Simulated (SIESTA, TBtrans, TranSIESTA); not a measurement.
# Transport through two Ta(110) faces with their outer planes 2.6 Å apart, first of a series, part 2 of 4

Aim: the trend of the conductance over a series that starts from two Ta(110) faces with their outer planes 2.6 Å apart. The current runs along the third cell vector; the first and last atoms are layers of the leads.

SIESTA 5.4.2, TranSIESTA 5.4.2 and TBtrans 5.4.2; LDA, numerical atomic orbitals (SZP), PseudoDojo norm-conserving files converted to PSML; Green functions with half-infinite leads (the session's first sound run).

So far. Step 2 (Bulk run of the lead): SIESTA lists orbital radii in bohr. The longest on the lead's atoms, 6.72 bohr, is 3.56 Å, so two such orbitals overlap up to 7.11 Å; the nearest atoms of layers two apart are 11.85 Å apart. The projectors of the pseudopotentials let the Hamiltonian reach a little farther than the overlap. Step 3 (The junction at zero bias, case gap 2.6 Å): The open region is not held to a fixed charge; it ends 2.5e-4 electron over neutrality, which is small.

## 4. T(E) at 0 V, case gap 2.6 Å

This step: LDA, numerical atomic orbitals (SZP), PseudoDojo norm-conserving files converted to PSML; open system by non-equilibrium Green functions (TBtrans 5.4.2).

With the Hamiltonian fixed, the transmission follows on an energy grid along the real axis; no further self-consistency is needed.

File TBT.fdf:

```
TS.Voltage 0 eV
%block TBT.k
  16 0 0 0.0
  0 18 0 0.0
  0 0 1 0.0
%endblock TBT.k
%block TBT.Contour.line
  from -1.02 eV to 1.02 eV
  delta 0.04 eV
  method mid-rule
%endblock TBT.Contour.line
TBT.T.Bulk true
TBT.DOS.Gf true
TBT.T.Eig 0
TBT.Elecs.Eta 0.0001 eV
%include DEV.fdf
```

Started as:

```
OMP_NUM_THREADS=1 mpirun -n 4 tbtrans TBT.fdf > s0.tbt0.out
```

What it wrote:

```text
[set-up: chosen lines alone; mixer, timer, moment and ruler lines and repeats of a warning are left out throughout]
                           *  WELCOME TO TBtrans  *
reinit: Reading from file TBT.fdf
reinit: System Label: DEV
tbt: Number of transport k-points = 146
tbt: Electronic temperature (reference)             =  300.0000 K
tbt: No applied bias
tbt:           >> Electrodes <<
tbt: >> Left
tbt:   Chemical shift                               =    0.000000 eV
tbt:   Electronic temperature                       =  300.000000 K
tbt:   Electrode self-energy imaginary Eta          =  0.1000E-03 eV
tbt: >> Right
tbt:   Chemical shift                               =    0.000000 eV
tbt:   Electronic temperature                       =  300.000000 K
tbt:   Electrode self-energy imaginary Eta          =  0.1000E-03 eV
ts:              >> TBtrans contour <<
 Left principal cell is perfect!
 Right principal cell is perfect!
Region (4): [A]-device
  [ 5 -- 8 ]
  [ 1 -- 4 ]
  [ 5 -- 7 ]
  [ 9 -- 12 ]
  [ 6 -- 8 ]
Region (3): [TRI] device region
tbt: [memory] sum of electrode and sparse: 4.525 MB
tbt: Estimated file size of DEV.TBT.nc: 4.525 MB
[...]
Currents (ensure entire Fermi function window):
Left -> Right, V [V] / I [A]:  0.00000     V /  0.00000     A
Left -> Right, V [V] / P [W]:  0.00000     V /  0.00000     W
```

Wall time 32 s (4 MPI ranks of Arm Neoverse V1, shared host); peak memory 0.17 GiB.

Numbers from this step:

| Item | Value |
| --- | --- |
| transmission at the Fermi level | 1.441 |
| open channels of the lead | 1.780 |
| conductance | 1.453 G₀ |
| conductance per area | 1.44e15 S/m² |
| thermopower | 4.447 μV/K |

One spin. Transmission against energy, zero at the Fermi level:

energy (eV), transmission and a bar from the least value:
```
   -1.000       1.04 ##############
   -0.960       1.07 ###############
   -0.880       1.09 ################
   -0.840       1.15 #################
   -0.800       1.15 #################
   -0.720       1.12 #################
   -0.680       1.15 #################
   -0.640       1.15 #################
   -0.560       1.13 #################
   -0.520       1.17 ##################
   -0.440       1.25 ####################
   -0.400       1.35 #######################
   -0.360       1.45 #########################
   -0.280       1.62 ##############################
   -0.240       1.59 #############################
   -0.200       1.58 #############################
   -0.120       1.54 ############################
   -0.080       1.52 ###########################
   -0.040       1.50 ###########################
    0.000       1.44 #########################
    0.040       1.43 #########################
    0.080       1.38 ########################
    0.120       1.32 ######################
    0.200       1.20 ###################
    0.240       1.15 ##################
    0.280       1.10 ################
    0.360       1.03 ##############
    0.400       0.99 #############
    0.440       0.96 ############
    0.520       0.90 ###########
    0.560       0.86 ##########
    0.640       0.74 #######
    0.680       0.70 #####
    0.720       0.68 #####
    0.800       0.63 ###
    0.840       0.56 ##
    0.880       0.56 ##
    0.960       0.53 #
    1.000       0.50
```

At the mean Fermi level; k in fractions of b1, b2. Transmission by k, the first 40 of 146 rows:

| k1 | k2 | weight | t |
| --- | --- | --- | --- |
| -0.4375 | 1.61e-17 | 0.006944 | 1.964 |
| -0.375 | -3.54e-18 | 0.006944 | 1.897 |
| -0.3125 | 1.60e-17 | 0.006944 | 1.33e-4 |
| -0.25 | -1.72e-18 | 0.006944 | 2.31e-6 |
| -0.1875 | -1.77e-18 | 0.006944 | 1.979 |
| -0.125 | -8.60e-19 | 0.006944 | 2.052 |
| -0.0625 | -4.30e-19 | 0.006944 | 1.833 |
| 0 | 0 | 0.003472 | 1.61 |
| 0.5 | 3.44e-18 | 0.003472 | 1.982 |
| -0.4375 | 0.05556 | 0.006944 | 1.975 |
| -0.375 | 0.05556 | 0.006944 | 1.936 |
| -0.3125 | 0.05556 | 0.006944 | 1.673 |
| -0.25 | 0.05556 | 0.006944 | 5.11e-9 |
| -0.1875 | 0.05556 | 0.006944 | 0.05925 |
| -0.125 | 0.05556 | 0.006944 | 1.781 |
| -0.0625 | 0.05556 | 0.006944 | 1.888 |
| 0 | 0.05556 | 0.006944 | 1.725 |
| 0.0625 | 0.05556 | 0.006944 | 1.827 |
| 0.125 | 0.05556 | 0.006944 | 2.096 |
| 0.1875 | 0.05556 | 0.006944 | 2.285 |
| 0.25 | 0.05556 | 0.006944 | 1.93 |
| 0.3125 | 0.05556 | 0.006944 | 3.74e-6 |
| 0.375 | 0.05556 | 0.006944 | 1.41 |
| 0.4375 | 0.05556 | 0.006944 | 1.936 |
| 0.5 | 0.05556 | 0.006944 | 1.979 |
| -0.4375 | 0.1111 | 0.006944 | 1.98 |
| -0.375 | 0.1111 | 0.006944 | 1.954 |
| -0.3125 | 0.1111 | 0.006944 | 1.731 |
| -0.25 | 0.1111 | 0.006944 | 3.71e-9 |
| -0.1875 | 0.1111 | 0.006944 | 4.90e-7 |
| -0.125 | 0.1111 | 0.006944 | 0.642 |
| -0.0625 | 0.1111 | 0.006944 | 1.282 |
| 0 | 0.1111 | 0.006944 | 1.924 |
| 0.0625 | 0.1111 | 0.006944 | 1.885 |
| 0.125 | 0.1111 | 0.006944 | 2.072 |
| 0.1875 | 0.1111 | 0.006944 | 2.314 |
| 0.25 | 0.1111 | 0.006944 | 2.386 |
| 0.3125 | 0.1111 | 0.006944 | 1.748 |
| 0.375 | 0.1111 | 0.006944 | 0.8759 |
| 0.4375 | 0.1111 | 0.006944 | 2.533 |

Mulliken DOS an atom, one spin over height of the atomic layer and energy from the Fermi level.

Values in states/eV, 22 rows by 4 columns, each cell a mean:
```
0.14 0.16 0.16 0.14
0.15 0.17 0.17 0.15
0.18 0.21 0.21 0.18
0.22 0.25 0.25 0.22
0.33 0.34 0.34 0.33
0.34 0.34 0.34 0.34
0.38 0.38 0.38 0.38
0.45 0.44 0.44 0.45
0.46 0.49 0.49 0.46
0.54 0.58 0.58 0.54
0.58 0.62 0.62 0.58
0.62 0.67 0.67 0.62
0.67 0.79 0.79 0.67
0.75 0.91 0.91 0.75
0.88 1.00 1.00 0.88
0.79 0.86 0.86 0.79
0.58 0.68 0.68 0.58
0.59 0.72 0.72 0.59
0.62 0.75 0.75 0.62
0.67 0.76 0.76 0.67
0.51 0.62 0.62 0.51
1.27 1.95 1.95 1.27
```
Columns: height of the atomic layer (Å) from 10.6 to 17.9 (not evenly spaced); rows upwards: energy from the Fermi level (eV) from -1 to 1.

One spin. The open channels of the lead by energy, zero at the Fermi level:

| energy (eV) | open channels of the lead |
| --- | --- |
| -1.000 | 1.40 |
| -0.960 | 1.43 |
| -0.880 | 1.43 |
| -0.840 | 1.51 |
| -0.800 | 1.49 |
| -0.720 | 1.47 |
| -0.680 | 1.51 |
| -0.640 | 1.49 |
| -0.560 | 1.43 |
| -0.520 | 1.49 |
| -0.440 | 1.59 |
| -0.400 | 1.73 |
| -0.360 | 1.83 |
| -0.280 | 2.12 |
| -0.240 | 2.06 |
| -0.200 | 2.00 |
| -0.120 | 1.93 |
| -0.080 | 1.90 |
| -0.040 | 1.88 |
| 0.000 | 1.78 |
| 0.040 | 1.78 |
| 0.080 | 1.75 |
| 0.120 | 1.65 |
| 0.200 | 1.51 |
| 0.240 | 1.44 |
| 0.280 | 1.36 |
| 0.360 | 1.29 |
| 0.400 | 1.23 |
| 0.440 | 1.18 |
| 0.520 | 1.11 |
| 0.560 | 1.10 |
| 0.640 | 0.898 |
| 0.680 | 0.794 |
| 0.720 | 0.777 |
| 0.800 | 0.735 |
| 0.840 | 0.645 |
| 0.880 | 0.632 |
| 0.960 | 0.618 |
| 1.000 | 0.576 |

One spin; device region. Table of density of states, device by energy, zero at the Fermi level; read off at these points:

energy (eV), density of states, device (states/eV) and a bar:
```
   -1.000        2.5 #####
   -0.960       11.7 ##############################
   -0.920        2.3 #####
   -0.800        2.8 ######
   -0.720        2.9 ######
   -0.600        2.7 ######
   -0.520        2.5 #####
   -0.440        2.7 ######
   -0.400        4.1 #########
   -0.320        4.1 ##########
   -0.280        4.3 ##########
   -0.240        3.2 #######
   -0.160        3.1 #######
   -0.040        2.6 #####
    0.000        2.4 #####
    0.040        2.5 #####
    0.160        2.1 ####
    0.240        1.9 ####
    0.320        1.7 ###
    0.440        1.4 ##
    0.520        1.3 ##
    0.600        1.2 ##
    0.720        0.8 #
    0.800        0.8 #
    0.920        0.7 
    1.000        0.5
```

The conductance is 1.45 G0. By hand: With G0 = 2e²/h = 77.48 µS, G = 1.45 × 77.48 µS = 113 µS, a resistance of 8.88 kΩ a cell. Mott's formula S = −(π²k²T/3e) d ln T/dE has the factor 7.33 µV/K × eV at 300 K; T(−0.05 eV) = 1.506 and T(+0.05 eV) = 1.419 give a slope of -0.594 per eV and S ≈ 4.35 µV/K, against 4.45 from the full integral. Per area that is a resistance of 6.9e-4 Ω µm², or 0.136 fΩ m² once the contact resistance of the lead's 1.809 channels (thermal mean) is taken off.

## 5. The junction at zero bias, case gap 3.1 Å

This step: LDA, numerical atomic orbitals (SZP), PseudoDojo norm-conserving files converted to PSML; open system by non-equilibrium Green functions (TranSIESTA 5.4.2).

Changed here: gap 3.1 Å.

File DEV.fdf:

```
SystemLabel DEV
NumberOfAtoms 12
NumberOfSpecies 1
%block ChemicalSpeciesLabel
  1 73 Ta
%endblock ChemicalSpeciesLabel
LatticeConstant 1.0 Ang
%block LatticeVectors
  3.320000 0.000000 0.000000
  1.660000 2.347595 0.000000
  0.000000 0.000000 28.923540
%endblock LatticeVectors
AtomicCoordinatesFormat Ang
%block AtomicCoordinatesAndAtomicSpecies
  0.000000 0.000000 1.173797 1
  1.660000 0.000000 3.521392 1
  0.000000 0.000000 5.868986 1
  1.660000 0.000000 8.216581 1
  0.000000 0.000000 10.564175 1
  1.660000 0.000000 12.911770 1
  0.000000 0.000000 16.011770 1
  1.660000 0.000000 18.359364 1
  0.000000 0.000000 20.706959 1
  1.660000 0.000000 23.054553 1
  0.000000 0.000000 25.402148 1
  1.660000 0.000000 27.749742 1
%endblock AtomicCoordinatesAndAtomicSpecies
XC.Functional LDA
XC.Authors PW92
PAO.BasisSize SZP
PAO.EnergyShift 0.01 Ry
PAO.SplitNorm 0.15
Mesh.Cutoff 300 Ry
ElectronicTemperature 300 K
Spin non-polarized
MaxSCFIterations 200
SCF.MustConverge true
SCF.DM.Tolerance 0.002
SCF.H.Tolerance 0.03 eV
TS.SCF.DM.Tolerance 0.0001
TS.SCF.H.Tolerance 2.205e-04 Ry
SCF.Mixer.Method Pulay
SCF.Mixer.Weight 0.05
SCF.Mixer.History 10
WriteMullikenPop 1
%block kgrid.MonkhorstPack
  8 0 0 0.0
  0 10 0 0.0
  0 0 2 0.0
%endblock kgrid.MonkhorstPack
%block TS.Elecs
  Left
  Right
%endblock TS.Elecs
%block TS.Elec.Left
  HS ELEC.TSHS
  DM-init bulk
  chemical-potential Left
  semi-inf-direction -A3
  electrode-position 1
  bulk true
  Eta 0.0001 eV
  Out-of-core true
  tbt.Out-of-core false
%endblock TS.Elec.Left
%block TS.Elec.Right
  HS ELEC.TSHS
  DM-init bulk
  chemical-potential Right
  semi-inf-direction +A3
  electrode-position end -1
  bulk true
  Eta 0.0001 eV
  Out-of-core true
  tbt.Out-of-core false
%endblock TS.Elec.Right
%block TS.ChemPots
  Left
  Right
%endblock TS.ChemPots
%block TS.ChemPot.Left
  mu V/2
  contour.eq
    begin
      C-Left
      T-Left
    end
%endblock TS.ChemPot.Left
%block TS.Contour.C-Left
  part circle
  from -90.0 eV + V/2 to -10 kT + V/2
  points 40
  method g-legendre
%endblock TS.Contour.C-Left
%block TS.Contour.T-Left
  part tail
  from prev to inf
  points 10
  method g-fermi
%endblock TS.Contour.T-Left
%block TS.ChemPot.Right
  mu -V/2
  contour.eq
    begin
      C-Right
      T-Right
    end
%endblock TS.ChemPot.Right
%block TS.Contour.C-Right
  part circle
  from -90.0 eV - V/2 to -10 kT - V/2
  points 40
  method g-legendre
%endblock TS.Contour.C-Right
%block TS.Contour.T-Right
  part tail
  from prev to inf
  points 10
  method g-fermi
%endblock TS.Contour.T-Right
TS.Elecs.Neglect.Principal true
TS.Contours.Eq.Pole 2.5 eV
%block TS.Contours.nEq
  neq
%endblock TS.Contours.nEq
%block TS.Contour.nEq.neq
  part line
  from -|V|/2 - 5 kT to |V|/2 + 5 kT
  delta 0.02 eV
  method mid-rule
%endblock TS.Contour.nEq.neq
Diag.ParallelOverK true
SaveElectrostaticPotential true
DM.UseSaveDM true
SolutionMethod transiesta
TS.Voltage 0 eV
TS.SCF.dQ.Converge false
TS.Contours.nEq.Eta 0.005 eV
```

Started as:

```
OMP_NUM_THREADS=1 mpirun -n 4 siesta DEV.fdf > s1.scf0.out
```

What it wrote:

```text
[...]
initatomlists: Number of atoms, orbitals, and projectors:     12   156   384
siesta: k-grid: Number of k-points = 93
ts: Voltage                                         =    0.0000 Volts
Attempting to read DM, EDM from TSDE file... Failed...
Attempting to read DM from file... Failed...
InitMesh: MESH = 30 x 30 x 320 = 288000
[...]
iscf     Eharris(eV)        E_KS(eV)     FreeEng(eV)     dDmax    Ef(eV) dHmax(eV)
[...]
ts-scf:   10   -25946.302233   -25946.302044   -25946.302044  0.000006 -4.592657  0.004732
[...]
ts-scf:   12   -25946.302497   -25946.302342   -25946.302342  0.000005 -4.592657  0.004049
ts-q:    50.952    50.960     1.044    50.960     1.044  0.203E-03
ts-scf:   13   -25946.307983   -25946.305123   -25946.305123  0.000062 -4.592657  0.000641
[...]
SCF Convergence by DM+H criterion
max |DM_out - DM_in|         :     0.0000618341
max |H_out - H_in|      (eV) :     0.0006405253
     Q(TS) - Q(dev)          :     0.0002031187
SCF cycle converged after 13 iterations
Total charge                  [Q]  :    156.00020
Excess charge                [dQ]  :  2.03119E-04
siesta:         Total =  -21264.807816
siesta:         Fermi =      -4.592657
Job completed
```

Wall time 55 s (4 MPI ranks); peak memory 0.83 GiB.

The open region is not held to a fixed charge; it ends 2.0e-4 electron over neutrality, which is small.

## 6. Transmission at zero bias, case gap 3.1 Å

This step: LDA, numerical atomic orbitals (SZP), PseudoDojo norm-conserving files converted to PSML; open system by non-equilibrium Green functions (TBtrans 5.4.2).

TBT.fdf is that of step 4.

Started as:

```
OMP_NUM_THREADS=1 mpirun -n 4 tbtrans TBT.fdf > s1.tbt0.out
```

What it wrote:

```text
[set-up: chosen lines alone; mixer, timer, moment and ruler lines and repeats of a warning are left out throughout]
                           *  WELCOME TO TBtrans  *
reinit: Reading from file TBT.fdf
reinit: System Label: DEV
tbt: Number of transport k-points = 146
tbt: Electronic temperature (reference)             =  300.0000 K
tbt: No applied bias
tbt:           >> Electrodes <<
tbt: >> Left
tbt:   Chemical shift                               =    0.000000 eV
tbt:   Electronic temperature                       =  300.000000 K
[...]
tbt:   Chemical shift                               =    0.000000 eV
tbt:   Electronic temperature                       =  300.000000 K
tbt:   Electrode self-energy imaginary Eta          =  0.1000E-03 eV
ts:              >> TBtrans contour <<
 Left principal cell is perfect!
 Right principal cell is perfect!
Region (4): [A]-device
  [ 5 -- 8 ]
  [ 1 -- 4 ]
  [ 5 -- 7 ]
  [ 9 -- 12 ]
  [ 6 -- 8 ]
Region (3): [TRI] device region
tbt: [memory] sum of electrode and sparse: 4.517 MB
tbt: Estimated file size of DEV.TBT.nc: 4.525 MB
[...]
Currents (ensure entire Fermi function window):
Left -> Right, V [V] / I [A]:  0.00000     V /  0.00000     A
Left -> Right, V [V] / P [W]:  0.00000     V /  0.00000     W
```

It took 32 s on 4 MPI ranks; peak memory 0.18 GiB.

One spin. Transmission against energy, zero at the Fermi level:

energy (eV), transmission and a bar from the least value:
```
   -1.000      0.596 ##############
   -0.920      0.629 ################
   -0.880      0.650 #################
   -0.840      0.689 ###################
   -0.800      0.680 ##################
   -0.720      0.646 ################
   -0.640      0.631 ################
   -0.600      0.635 ################
   -0.520      0.655 #################
   -0.440      0.693 ###################
   -0.360      0.803 #########################
   -0.320      0.850 ###########################
   -0.280      0.910 ##############################
   -0.240      0.894 #############################
   -0.160      0.890 #############################
   -0.120      0.888 #############################
   -0.040      0.881 #############################
    0.000      0.857 ###########################
    0.040      0.834 ##########################
    0.120      0.795 ########################
    0.160      0.764 #######################
    0.240      0.710 ####################
    0.320      0.665 #################
    0.360      0.654 #################
    0.440      0.620 ###############
    0.520      0.578 #############
    0.600      0.529 ###########
    0.640      0.505 #########
    0.720      0.482 ########
    0.800      0.437 ######
    0.880      0.371 ##
    0.920      0.346 #
    1.000      0.324
```

The conductance is 0.855 G0, 0.59 times that of the case gap 2.6 Å. Per area that is a resistance of 0.00118 Ω µm², or 0.620 fΩ m² once the contact resistance of the lead's 1.809 channels (thermal mean) is taken off.

## 7. The junction at zero bias, case gap 3.6 Å

This step: LDA, numerical atomic orbitals (SZP), PseudoDojo norm-conserving files converted to PSML; open system by non-equilibrium Green functions (TranSIESTA 5.4.2).

Changed here: gap 3.6 Å.

Changes to DEV.fdf since step 5:

```diff
@@ -10,3 +10,3 @@
   1.660000 2.347595 0.000000
-  0.000000 0.000000 28.923540
+  0.000000 0.000000 29.423540
 %endblock LatticeVectors
@@ -20,8 +20,8 @@
   1.660000 0.000000 12.911770 1
-  0.000000 0.000000 16.011770 1
-  1.660000 0.000000 18.359364 1
-  0.000000 0.000000 20.706959 1
-  1.660000 0.000000 23.054553 1
-  0.000000 0.000000 25.402148 1
-  1.660000 0.000000 27.749742 1
+  0.000000 0.000000 16.511770 1
+  1.660000 0.000000 18.859364 1
+  0.000000 0.000000 21.206959 1
+  1.660000 0.000000 23.554553 1
+  0.000000 0.000000 25.902148 1
+  1.660000 0.000000 28.249742 1
 %endblock AtomicCoordinatesAndAtomicSpecies
```

Started as:

```
OMP_NUM_THREADS=1 mpirun -n 4 siesta DEV.fdf > s2.scf0.out
```

What it wrote:

```text
[...]
initatomlists: Number of atoms, orbitals, and projectors:     12   156   384
siesta: k-grid: Number of k-points = 93
ts: Voltage                                         =    0.0000 Volts
Attempting to read DM, EDM from TSDE file... Failed...
Attempting to read DM from file... Failed...
InitMesh: MESH = 30 x 30 x 320 = 288000
[...]
iscf     Eharris(eV)        E_KS(eV)     FreeEng(eV)     dDmax    Ef(eV) dHmax(eV)
[...]
ts-scf:   11   -25945.418500   -25945.420773   -25945.420773  0.000031 -4.597813  0.009819
[...]
ts-scf:   13   -25945.419445   -25945.420497   -25945.420497  0.000125 -4.597813  0.048065
ts-q:    50.949    50.960     1.045    50.960     1.045 -0.171E-03
ts-scf:   14   -25945.423114   -25945.421515   -25945.421515  0.000094 -4.597813  0.001540
[...]
SCF Convergence by DM+H criterion
max |DM_out - DM_in|         :     0.0000944112
max |H_out - H_in|      (eV) :     0.0015402402
     Q(TS) - Q(dev)          :    -0.0001711855
SCF cycle converged after 14 iterations
Total charge                  [Q]  :    155.99983
Excess charge                [dQ]  : -1.71185E-04
siesta:         Total =  -21263.924207
siesta:         Fermi =      -4.597813
Job completed
```

Elapsed: 52 s, on 4 MPI ranks; peak memory 0.82 GiB.

The open region is not held to a fixed charge; it ends 1.7e-4 electron under neutrality, which is small.

[end of part 2 of 4]

[Logs are printed without paths, hosts, clocks, repeated set-up lines and the standing remarks that a program may print on its own settings, such as how far it seeks lower states.]

[Hosts, paths, dates, database ids (printed as entryN), source tags and the programs' standing remarks are cut or masked in the printed files.]

[The hand estimate by Mott's formula is printed only where it lies within 25 % of the full integral.]
